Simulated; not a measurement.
# SnI2 (model cell, started as fluorite): phonon inputs changed

Wanted: the effect of changed and faulty phonon settings on SnI2 (model cell, started as fluorite).

Program: an electronic-structure code. Level of theory: DFT r2SCAN, scalar-relativistic, plane waves, PAW. Results are calculated unless marked as measured.

The structure was built from a prototype and need not be the compound's stable phase.

## Step 1: Starting point

Symmetry: Fm-3m, No. 225, cubic system. Conventional cell: a = 7.829 Å, b = 7.829 Å, c = 7.829 Å, α = 90.00°, β = 90.00°, γ = 90.00°. Nearest to Sn lie 8 I at 3.39 Å. Nearest to I lie 4 Sn at 3.39 Å. Farther neighbours and most contacts between anions are not listed.

## Step 2: Linear response at the zone centre

The cell comes from relaxations at this level that are not shown. The zone centre comes first: it holds the modes that light can see, as far as symmetry allows. The response to a homogeneous field gives the Born charges and the dielectric tensor.

The input, input.yaml:

```yaml
crystal:
  lattice:
    - [0.0, 3.9145805793, 3.9145805793]
    - [3.9145805793, 0.0, 3.9145805793]
    - [3.9145805793, 3.9145805793, 0.0]
  atoms:
    - { symbol: Sn, position: [0.0, 0.0, 0.0] }
    - { symbol: I, position: [0.25, 0.25, 0.25] }
    - { symbol: I, position: [0.75, 0.75, 0.75] }
kpoints:
  mp_grid: { grid: [8, 8, 8] }
hamiltonian:
  xc: r2scan
scf:
  occupations: { method: fixed }
output:
  eigenvalues: true
phonons:
  method: dfpt
  dielectric: true
  rigid_motions: translations
```

Command:

```bash
dft run input.yaml --threads 4 --pin off --max-ram 7168MiB --backend cpu --events-out ev --progress --plain --runs-dir out
```

Numbers of over 12 decimals in the logs are rounded to 6 here.

The log of the run:

```text
Engine: dft, aarch64-unknown-linux-gnu
Pseudopotentials: kind: paw
Pseudopotential: Sn, paw, valence charge 14, recommended cutoff 500 eV (meta_gga), Sn.paw
Pseudopotential: I, paw, valence charge 17, recommended cutoff 500 eV (meta_gga), I.paw
Functional definition: r2SCAN
  parameter k0 = 0.174
  parameter k1 = 0.065
  parameter a1 = 4.9479
  exchange = r2scan_x(k0 = k0, k1 = k1, a1 = a1)
  correlation = r2scan_c
Crystal: 3 atoms, lattice volume = 119.974 Å³
Basis set: ecut = 500 eV, 3071 PW (Γ), exchange–correlation on 225×225×225 points (125 copies of the dense FFT grid, shifted against one another)
Bands: 29, of which v1, the nominal top of the filled ones, is band 24 counted from 1 (23 counted from 0)
Symmetry: 48 space group operations
k-points: 95 of 512 (irreducible under 4 space group operations, time reversal used)
Non-local potential: Sn, projectors of the file, l = 0: 2, l = 1: 2, l = 2: 2, l = 3: 2
Non-local potential: I, projectors of the file, l = 0: 2, l = 1: 2, l = 2: 2, l = 3: 2
PAW form: soft (Blöchl's): semilocal exchange-correlation on the pseudo side does not see the compensation charge
PAW frozen core: Sn, regenerated for the run's functional (the file was generated under x = pbe(κ = 0.804, μ = 0.219515), c = pbe(β = 0.066725))
PAW frozen core: I, regenerated for the run's functional (the file was generated under x = pbe(κ = 0.804, μ = 0.219515), c = pbe(β = 0.066725))
PAW one-centre angular grid: Sn, 590 points (default); XC on 249 of its mesh's 2787 points in the sphere
PAW one-centre angular grid: I, 590 points (default); XC on 160 Gauss nodes
Initial density: superposition of atomic densities (neutral atoms: chi_scale 0, normalization atom), corrected by the library's trained network
Initial wavefunctions: pseudopotential atomic-orbital guess
Functional: x = r2scan, c = r2scan; τ floored in thin density (d = 2e-4 eV/Å³)
SCF iter   1: F=—  HF=-21095.790475 eV  |F-HF|=—  |Δ(HF+E_count)|=         —  Δρ=2.59e-3  dr2=8.80e-3  dr2_τ=1.65e-3  ethr=1.77e-3  ⟨swp⟩=5.1  Hψ=10225  notcnv=0  defer=236
preconditioner: auto → Resta (q_TF=auto, 2.342 Å⁻¹)  ε∞=3.4  [insulator: Δε(μ)=1.773 eV  Ē_g=9.259 eV  n_scr=26 (ndim 8)  ℏωp=14.4 eV  f_vac=0.129  ε∞_Penn≈3.4]
SCF iter   2: F=—  HF=-21095.797141 eV  |F-HF|=—  |Δ(HF+E_count)|=   6.67e-3  Δρ=1.38e-3  dr2=3.10e-3  dr2_τ=3.49e-5  ethr=1.83e-5  ⟨swp⟩=2.5  Hψ=5109  notcnv=0  defer=264
SCF iter   3: F=—  HF=-21095.797406 eV  |F-HF|=—  |Δ(HF+E_count)|=   2.65e-4  Δρ=4.38e-4  dr2=1.79e-4  dr2_τ=1.26e-5  ethr=6.46e-6  ⟨swp⟩=2.9  Hψ=5299  notcnv=0  defer=264
SCF iter   4: F=—  HF=-21095.797337 eV  |F-HF|=—  |Δ(HF+E_count)|=   6.89e-5  Δρ=1.83e-4  dr2=4.28e-5  dr2_τ=6.63e-7  ethr=3.73e-7  ⟨swp⟩=2.0  Hψ=4940  notcnv=0  defer=264
SCF iter   5: F=—  HF=-21095.797365 eV  |F-HF|=—  |Δ(HF+E_count)|=   2.79e-5  Δρ=4.55e-5  dr2=5.44e-6  dr2_τ=1.24e-7  ethr=8.92e-8  ⟨swp⟩=2.0  Hψ=4940  notcnv=0  defer=222
SCF iter   6: F=—  HF=-21095.797367 eV  |F-HF|=—  |Δ(HF+E_count)|=   1.83e-6  Δρ=1.77e-5  dr2=4.11e-7  dr2_τ=9.07e-9  ethr=1.13e-8  ⟨swp⟩=2.0  Hψ=3419  notcnv=0  defer=204
SCF iter   7: F=—  HF=-21095.797392 eV  |F-HF|=—  |Δ(HF+E_count)|=   2.50e-5  Δρ=6.39e-6  dr2=3.79e-8  dr2_τ=1.30e-9  ethr=8.55e-10  ⟨swp⟩=2.0  Hψ=4967  notcnv=0  defer=178
SCF iter   8: F=—  HF=-21095.797392 eV  |F-HF|=—  |Δ(HF+E_count)|=   8.57e-9  Δρ=9.45e-7  dr2=8.64e-10  dr2_τ=3.19e-11  ethr=7.90e-11  ⟨swp⟩=2.0  Hψ=4940  notcnv=0  defer=179
SCF iter   9: F=—  HF=-21095.797392 eV  |F-HF|=—  |Δ(HF+E_count)|=   1.70e-9  Δρ=3.91e-7  dr2=1.32e-10  dr2_τ=2.97e-12  ethr=1.00e-12  ⟨swp⟩=16.8  Hψ=20057  notcnv=0
SCF iter  10: F=-21095.797392 eV  HF=-21095.797392 eV  |F-HF|=3.64e-12  |Δ(HF+E_count)|=  7.28e-12  Δρ=3.35e-8  dr2=1.53e-12  dr2_τ=1.89e-14  ethr=1.00e-12  ⟨swp⟩=7.0  Hψ=12689  notcnv=0
SCF 1 converged in 10 iterations: F = -21095.797392 eV  dr2 = 1.53e-12
  greatest PAW one-centre occupation: 0.999 electrons in one spin orbital (limit 2), on the I atom at site 2 (counted from 0), in its partial waves of l = 2
DFPT response loops at Γ: preconditioner auto → Resta (q_TF=auto, 2.342 Å⁻¹)  ε∞=5.8 (no band partly filled); β = 1.00, the filter's whole step (`scf.mixing.beta` (0.50) is not read by the response loops at its default; to damp them type it under 1.00, their step now; it binds the ground state too); Broyden in place of MSR1
── the response to a field inside a basis, on 8×8×8 k-points: an SCF that follows is theirs, and a resumed run solves both again ──
Bands: 25, of which v1, the nominal top of the filled ones, is band 24 counted from 1 (23 counted from 0)
k-points: 60 of 512 (irreducible under 12 space group operations)
Initial density: handed on by an earlier stage of this run
Initial wavefunctions: pseudopotential atomic-orbital guess (no wavefunctions were taken with the density)
Eigensolver: Dense (60 Hₖ)
SCF iter   1: F=—  HF=-21095.776156 eV  |F-HF|=—  |Δ(HF+E_count)|=         —  Δρ=5.32e-5  dr2=1.64e-6  dr2_τ=1.41e-6  ethr=1.00e-1
preconditioner: auto → Resta (q_TF=auto, 2.342 Å⁻¹)  ε∞=4.9  [insulator: Δε(μ)=1.856 eV  Ē_g=7.269 eV  n_scr=26 (ndim 8)  ℏωp=14.4 eV  f_vac=0.129  ε∞_Penn≈4.9]
SCF iter   2: F=—  HF=-21095.776162 eV  |F-HF|=—  |Δ(HF+E_count)|=   5.78e-6  Δρ=2.99e-5  dr2=6.00e-7  dr2_τ=4.39e-8  ethr=3.41e-9
SCF iter   3: F=-21095.776163 eV  HF=-21095.776163 eV  |F-HF|=1.53e-8  |Δ(HF+E_count)|=   1.50e-6  Δρ=3.78e-6  dr2=3.22e-8  dr2_τ=3.67e-10  ethr=1.25e-9
SCF 1 converged in 3 iterations: F = -21095.776163 eV  dr2 = 3.22e-8
DFPT response loops at Γ: preconditioner auto → Resta (q_TF=auto, 2.342 Å⁻¹)  ε∞=5.7 (no band partly filled); β = 1.00, the filter's whole step (`scf.mixing.beta` (0.50) is not read by the response loops at its default; to damp them type it under 1.00, their step now; it binds the ground state too); Broyden in place of MSR1
SCF converged after 10 iterations
Free energy (F): -21095.797392 eV
Harris-Foulkes:  -21095.797392 eV  (|F-HF|=3.64e-12)
Internal energy: -21095.797392 eV  (E = F + TS)
E sigma→0 (E₀):  -21095.797392 eV
Fermi energy:    5.314861 eV
--- Per-component energies (eV) ---
  E_band       = -946.138602
  E_kinetic    = 560.010066
  E_local      = -5177.042948  (includes V_loc(G=0)·N_el)
  E_nonlocal   = -215.609226
  E_hartree    = 2727.675665
  E_xc         = -616.890847
  E_vxc        = -383.338453  (∫ρ·V_xc dr)
  E_paw        = -13830.086103  (= ΣΔE_a)
  E_vpaw       = -1208.211287  (= ΣTr[D̂ρ^β])
  E_aug_tail   = -0.000056  (compensation charges beyond the density's cutoff)
  E_vtau       = 22.701945  (kinetic-family band-sum trace: ∫τ·v_τ [+ j·A + Jᵃ·Aᵃ] dr)
  E_ewald      = -4544.735370
  E_core_change = 0.881426  (= ΣΔE_core)
  E_smearing   = -0.000000  (= −TS)
  E_closure    = 0.000000  (closes the sum)
  Σ components = -21095.797392   (vs F -21095.797392, Δ=0.00e0)
--- Band table (eV; the first three rows and the last of 95) ---
  k-point 0: bands = [... 20 lower, 2.9053, 3.9834, 3.9834, 3.9834, 7.3355, 7.3355, 7.3355, 11.5080, ... 1 higher]
  k-point 1: bands = [... 20 lower, 2.8858, 3.9244, 3.9244, 4.3767, 7.4195, 7.4674, 7.4674, 11.7608, ... 1 higher]
  k-point 2: bands = [... 20 lower, 2.8511, 3.7717, 3.7717, 4.8687, 7.8365, 7.8365, 7.9050, 12.3945, ... 1 higher]
  k-point 94: bands = [... 20 lower, 3.0162, 4.2197, 5.0943, 5.1618, 8.5562, 8.7356, 8.7356, 11.9649, ... 1 higher]
--- Phonons (Γ-DFPT): 2 representative perturbations + reference, on 95 of 512 k-points (Σ response iterations 16) ---
  k mesh reduced under 4 symmetry operations, with k and −k counted as one. Each operation leaves every solved perturbation unchanged. A smaller set is not considered because the functional reads the kinetic-energy density
  ASR residual: 1.981e-4 → 0.000e0 eV/Å²; symmetrization residual: 2.052e-4 eV/Å²
  ASR residual per site (eV/Å²): 1.98e-4 1.27e-4 1.27e-4
  Γ frequencies (cm⁻¹): -33.81 -33.81 -33.81 0.00 0.00 0.00 88.13 88.13 88.13
  ε∞ (high-frequency dielectric tensor):
        7.582795     0.000000     0.000000
        0.000000     7.582795     0.000000
        0.000000     0.000000     7.582795
  softest optical mode at Γ: -33.81 cm⁻¹; the repairs (sum rule, projections) moved no ω² at Γ by more than (2.16 cm⁻¹)²
  Born effective charges Z* (e; rows j = field, columns β = displacement):
    site 0:
         4.54527   -0.00000   -0.00000
         0.00000    4.54527    0.00000
        -0.00000   -0.00000    4.54527
    site 1:
        -2.27263   -0.00000   -0.00000
        -0.00000   -2.27263   -0.00000
         0.00000    0.00000   -2.27263
    site 2:
        -2.27263    0.00000    0.00000
         0.00000   -2.27263    0.00000
         0.00000   -0.00000   -2.27263
  Z* charge neutrality: 1.239e-3 e pre-enforcement
  solved inside a basis spanned on kpoints, on 8×8×8 k-points, its susceptibility summed on 12×12×12: ε∞ is read to err by 2.4e-2, Z* by 1.9e-2 e (field_mesh: kpoints solves on kpoints); Z* is corrected for what the basis lacks
  optical modes at Γ without the LO–TO term, one row a degenerate level:
      ω (cm⁻¹)  modes    IR ((D/Å)²/amu)
        -33.81      3            17.6789
         88.13      3             0.0000
  optical modes at Γ + LO–TO along q̂ = [1.0000, 0.0000, 0.0000]:
      ω (cm⁻¹)  modes    IR ((D/Å)²/amu)
        -33.81      2            11.7860
         88.13      3             0.0000
        112.57      1             5.8930
  optical modes at Γ + LO–TO along q̂ = [0.0000, 1.0000, 0.0000]:
      ω (cm⁻¹)  modes    IR ((D/Å)²/amu)
        -33.81      2            11.7860
         88.13      3             0.0000
        112.57      1             5.8930
  optical modes at Γ + LO–TO along q̂ = [0.0000, 0.0000, 1.0000]:
      ω (cm⁻¹)  modes    IR ((D/Å)²/amu)
        -33.81      2            11.7860
         88.13      3             0.0000
        112.57      1             5.8930
```

The job ended after 5.3 min (4 threads of Arm Neoverse V1, shared host; peak memory 4.2 GiB; 21 min of CPU time).

In the SCF lines HF is the Harris–Foulkes energy and dr2 the Hartree energy of the density residual, in eV; the loop may stop once dr2 is under the threshold and the program's other checks hold. Hψ counts applications of the Hamiltonian.

This step gave:

| Item | Value |
| --- | --- |
| gap on the k-mesh | 1.762 eV |
| volume per atom | 39.99 Å³ |
| sum-rule residual before enforcement | 1.98e-4 eV/Å² |
| miss of the charge sum rule | 0.001239 e |
| estimated error of the dielectric tensor | 0.02402 |
| estimated error of the Born charges | 0.01853 e |
| point group | m-3m |
| highest optical mode at the zone centre (no LO-TO term) | 88.13 cm⁻¹ |
| lowest optical zone-centre mode | -33.81 cm⁻¹ |
| mean high-frequency dielectric constant | 7.583 |
| largest Born charge (third of the trace) | 4.545 e |
| top of the zone-centre spectrum with the field | 112.6 cm⁻¹ |

Without the LO-TO term. Patterns of degenerate modes are one choice out of their space. The modes at Γ (shares of kinetic energy by element, %) (negative means imaginary):

```csv
mode,frequency (cm⁻¹),symmetry,Sn %,I %
1,-33.8,T1u,68,32
2,-33.8,T1u,68,32
3,-33.8,T1u,68,32
4,0.0,acoustic,32,68
5,0.0,acoustic,32,68
6,0.0,acoustic,32,68
7,88.1,T2g,0,100
8,88.1,T2g,0,100
9,88.1,T2g,0,100
```

Displacements in mode 3 (-33.8 cm⁻¹), the largest set to 1:
```
Sn1  0.00  0.44  1.00
I2   0.00 -0.21 -0.47
I3   0.00 -0.21 -0.47
```

Displacements in mode 7 (88.1 cm⁻¹), the largest set to 1:
```
Sn1  0.00  0.00  0.00
I2   0.00 -0.55 -1.00
I3   0.00  0.55  1.00
```

Before it was imposed, the acoustic sum rule was missed by 2.0e-4 eV/Å² and the charge sum rule by 0.0012 e. Small misses are needed for a sound result but don't prove that mesh and cutoff are converged. The lowest optical mode is imaginary, 33.8i cm⁻¹, so the energy falls along it.

## Step 3: The dispersion

Stability and thermal properties need the whole zone. Linear response on a 2×2×2 q mesh gives force constants as far as a supercell of that size would, and the tensors from the zone-centre run are typed in so that the long-range dipole term is interpolated apart.

input.yaml, the sections that differ from step 2:

```yaml
phonons:
  method: dfpt
  qmesh: [2, 2, 2]
  temperatures: { t_max: 1000, t_step: 50 }
  qpath:
    path:
      - [[0.0, 0.0, 0.0], [0.5, 0.0, 0.5], [0.625, 0.25, 0.625]]
      - [[0.375, 0.375, 0.75], [0.0, 0.0, 0.0], [0.5, 0.5, 0.5], [0.5, 0.25, 0.75], [0.5, 0.0, 0.5]]
    npoints: 10
  non_analytic_term:
    high_frequency_dielectric_tensor: [[7.5828, 0.0, 0.0], [0.0, 7.5828, 0.0], [0.0, 0.0, 7.5828]]
    born_effective_charges:
      - { species: Sn, tensor: [[4.5453, 0.0, 0.0], [0.0, 4.5453, 0.0], [0.0, 0.0, 4.5453]] }
      - { species: I, tensor: [[-2.2726, 0.0, 0.0], [0.0, -2.2726, 0.0], [0.0, 0.0, -2.2726]] }
      - { species: I, tensor: [[-2.2726, 0.0, 0.0], [0.0, -2.2726, 0.0], [0.0, 0.0, -2.2726]] }
    source: "zone-centre run at this cell"
# crystal, kpoints, hamiltonian, scf, output: as in step 2
```

The log of the run:

```text
Warning: phonons: the dynamical matrix that this run interpolates holds no multipole term above the dipole-dipole one, and a site of this crystal is no centre of inversion, so its interpolated transverse optical and acoustic branches and sound speeds can stay off near Gamma, and the density of states and the thermodynamics with them. What a run solves at a wave vector of phonons.qpoints, Gamma apart, where the deck admits one, is free of this, and under fd what a larger phonons.supercell samples
[...]
Crystal: 3 atoms, lattice volume = 119.974 Å³
Basis set: ecut = 500 eV, 3071 PW (Γ), exchange–correlation on 225×225×225 points (125 copies of the dense FFT grid, shifted against one another)
Bands: 29, of which v1, the nominal top of the filled ones, is band 24 counted from 1 (23 counted from 0)
Symmetry: 48 space group operations
k-points: 95 of 512 (irreducible under 4 space group operations, time reversal used)
[...]
SCF iter   1: F=—  HF=-21095.790475 eV  |F-HF|=—  |Δ(HF+E_count)|=         —  Δρ=2.59e-3  dr2=8.80e-3  dr2_τ=1.65e-3  ethr=1.77e-3  ⟨swp⟩=5.1  Hψ=10225  notcnv=0  defer=236
[...]
SCF iter  10: F=-21095.797392 eV  HF=-21095.797392 eV  |F-HF|=3.64e-12  |Δ(HF+E_count)|=  1.82e-11  Δρ=3.42e-8  dr2=1.52e-12  dr2_τ=1.62e-14  ethr=1.00e-12  ⟨swp⟩=13.8  Hψ=21017  notcnv=0
SCF 1 converged in 10 iterations: F = -21095.797392 eV  dr2 = 1.52e-12
[...]
NSCF: frozen V_eff on 29 k-points
[...]
SCF converged after 10 iterations
Free energy (F): -21095.797392 eV
[...]
Internal energy: -21095.797392 eV  (E = F + TS)
E sigma→0 (E₀):  -21095.797392 eV
Fermi energy:    5.314861 eV
[...]
--- Band table (eV; the first three rows and the last of 95) ---
  k-point 0: bands = [... 20 lower, 2.9053, 3.9834, 3.9834, 3.9834, 7.3355, 7.3355, 7.3355, 11.5080, ... 1 higher]
  k-point 1: bands = [... 20 lower, 2.8858, 3.9244, 3.9244, 4.3767, 7.4195, 7.4674, 7.4674, 11.7608, ... 1 higher]
  k-point 2: bands = [... 20 lower, 2.8511, 3.7717, 3.7717, 4.8687, 7.8365, 7.8365, 7.9050, 12.3945, ... 1 higher]
  k-point 94: bands = [... 20 lower, 3.0162, 4.2197, 5.0943, 5.1618, 8.5562, 8.7356, 8.7356, 11.9649, ... 1 higher]
[...]
ASR residual: 2.103e-4 → 0.000e0 eV/Å²; symmetrization residual: 2.055e-4 eV/Å²
  ASR residual per site (eV/Å²): 2.10e-4 1.25e-4 1.25e-4
  Γ frequencies (cm⁻¹): -33.81 -33.81 -33.81 0.00 0.00 0.00 88.13 88.13 88.13
--- Phonons (arbitrary-q DFPT): 3 irreducible q on the 2×2×2 mesh ---
  q = [0.0000, 0.0000, 0.0000] (star 1, of the zone-centre solve; hermiticity 2.17e-4, symmetrization 1.32e-10): -33.81 -33.81 -33.81 -0.00 -0.00 0.00 88.13 88.13 88.13
  q = [0.0000, 0.0000, -0.5000] (star 4, 2 solved perturbations on 150 of 512 k-point pairs; hermiticity 5.51e-5, symmetrization 2.31e-11): -47.12 -47.12 43.38 53.37 53.37 73.09 73.09 79.34 81.15
  q = [0.0000, -0.5000, -0.5000] (star 3, 4 solved perturbations in 308 linear systems a pass and spin channel, the states on 95 of 512 k-point pairs; hermiticity 2.21e-5, symmetrization 4.78e-12): -52.31 -52.31 -37.66 11.23 11.23 78.31 78.31 100.15 102.20
  sum rule: each row above includes the acoustic sum rule's correction from the zone centre's row sums; it moved no ω² by more than (0.69 cm⁻¹)²
  mesh force constants: q→R imaginary residual 7.98e-17; ASR residual 2.103e-4 → 0.000e0 eV/Å²; symmetrization residual 1.776e-15 eV/Å²
  interpolated dispersion: 63 rows × 9 modes
  density of states and harmonic sums: on the 14×14×14 q-mesh, interpolated from the force constants of a 2×2×2 supercell (with the dipole–dipole term of supplied tensors)
  largest difference from the sums on the solved wave vectors: F 1.64e-1 eV, S 2.23e-4 and C_V 5.92e-5 eV/K
  zero-point energy: 0.026369 eV/cell   skipped modes (ω ≤ 0): 234, of them read as no rigid motion or as one in doubt: 231 (2.187e0 modes/cell left out, lowest -53.56 cm⁻¹)   left out of the sums: 2.43e-1 of the cell's modes: C_V's classical limit lies that fraction below 3 k_B per atom; for a crystal, a wire or a layer, F and S can be off by more, and a phonons.interpolated_qmesh denser along its periods is the remedy for the sampling
```

It took 10 min on 4 threads; peak memory 4.6 GiB; 41 min of CPU time.

This step gave:

```yaml
sum_rule_residual_before_enforcement: 2.10e-4 eV/Å²
lowest_frequency_on_the_path: -53.63 cm⁻¹
highest_frequency_on_the_path_or_at_a_solved_wavevector: 112.6 cm⁻¹
lowest_mode_on_the_q_mesh_acoustic_modes_at_gamma_apart: -52.31 cm⁻¹
```

Frequencies (cm⁻¹) solved at each irreducible wavevector; negative means imaginary. Frequencies by wavevector, by row:

```csv
q in reciprocal lattice units,star,mode 1,mode 2,mode 3,mode 4,mode 5,mode 6,mode 7,mode 8,mode 9
0 0 0,1,-33.8,-33.8,-33.8,0,0,0,88.1,88.1,88.1
0 0 -0.5,4,-47.1,-47.1,43.4,53.4,53.4,73.1,73.1,79.3,81.2
0 -0.5 -0.5,3,-52.3,-52.3,-37.7,11.2,11.2,78.3,78.3,100.2,102.2
```

Symmetry leaves 3 wavevectors to solve. The lowest mode among them, the acoustic zeros apart, lies at q = (0, -0.5, -0.5) and is imaginary, 52.3i cm⁻¹, so the energy falls along it.

## Step 4: Test: a path without a q mesh

The change under test: a path without a q mesh. Against the base run the input also has no typed dielectric and Born tensors and a cap on SCF iterations.

input.yaml, the sections that differ from step 3:

```yaml
scf:
  occupations: { method: fixed }
  max_iter: 80
phonons:
  method: dfpt
  qpath: { path: [[0, 0, 0], [0.5, 0, 0]], npoints: 10 }
# crystal, kpoints, hamiltonian, output: as in step 3
```

The log of the run:

```text
Error: invalid value for `phonons.qpath`: set with method: dfpt but no qmesh — the dispersion is interpolated from the force constants that qmesh's solves give; without qmesh the run has at most the zone centre's force constants, and it interpolates nothing from them; set qmesh ([4, 4, 4], say), the mesh of wave vectors that is solved, alongside qpath
```

Run time: 0.03 s. Hardware: 4 threads; peak memory 0.032 GiB.

The input was rejected at the start.

The program's message: “Error: invalid value for `phonons.qpath`: set with method: dfpt but no qmesh — the dispersion is interpolated from the force constants that qmesh's solves give; without qmesh the run has at most the z …”

The fault put into the input: a path without a q mesh.

## Step 5: Outcome

```
highest optical mode at the zone centre (no LO-TO term), base : 88.1 cm⁻¹
lowest optical zone-centre mode, base                         : -33.8 cm⁻¹
```

With a path without a q mesh the run was refused at the start: a path without a q mesh. The base run itself has imaginary modes: it ran to its end, but the structure is not a minimum. The program warns that the interpolation holds no quadrupole term, so branches close to Γ can be off in this crystal. Spin-orbit coupling is left out, which can matter for the heavy elements here. The starting cell was built on a prototype and not taken from a measurement, so the phase need not exist. These are harmonic frequencies at zero temperature: anharmonic shifts, linewidths and thermal expansion are left out.

[Logs are printed without paths, hosts, clocks, repeated set-up lines and the standing remarks that a program may print on its own settings, such as how far it seeks lower states.]

[Hosts, paths, dates, database ids (printed as entryN), source tags and the programs' standing remarks are cut or masked in the printed files.]
